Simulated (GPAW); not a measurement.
Entries from a set of simulations; values are calculated unless marked as measured.

## C/Ir(100): work function by functional and basis

The cell holds 5 atoms: 4 Ir and 1 C. Cell: a = 2.715 Å, b = 2.715 Å, c = 21.453 Å, α = 90.0°, β = 90.0°, γ = 90.0°. Vacuum lies along c.

```xyz
5
Lattice="2.7153 0.0000 0.0000 0.0000 2.7153 0.0000 0.0000 0.0000 21.4528" Properties=species:S:1:pos:R:3
Ir    1.3576    1.3576    7.0000
Ir    0.0000    0.0000    8.9200
Ir    1.3576    1.3576   10.8224
Ir    0.0000    0.0000   12.9371
C     1.3576    0.0000   14.2262
```

```
method                              : GPAW, PAW setups; slab in vacuum (and 2 further levels or steps)
program                             : GPAW 26.7.0
settings of one run                 : mode pw, cutoff 500 eV, PBE, k mesh (12, 12), fermi-dirac smearing, smearing width 0.1 eV, nbands 160, dipole on, probe 4.8 Å
cost                                : 10 runs, 1.9 h in all on 1 thread of Arm Neoverse V2, shared host (the runs of this entry)
notes                               : The in-plane lattice was kept as typed, which isn’t the functional’s own and leaves some strain; spin-orbit coupling and temperature are left out.
work function, upper and lower face : 6.193 and 5.478 eV
dipole along the normal             : -0.0290 e Å
```

With plane waves and PBE the work function is 6.19 eV on the upper face and 5.48 eV on the lower. The two faces differ by 0.71 eV, the step that the slab's dipole makes (e p/(ε0 A) gives 0.71 eV), so the dipole layer is needed.

[Logs are printed without paths, hosts, clocks, repeated set-up lines and the standing remarks that a program may print on its own settings, such as how far it seeks lower states.]

[Hosts, paths, dates, database ids (printed as entryN), source tags and the programs' standing remarks are cut or masked in the printed files.]
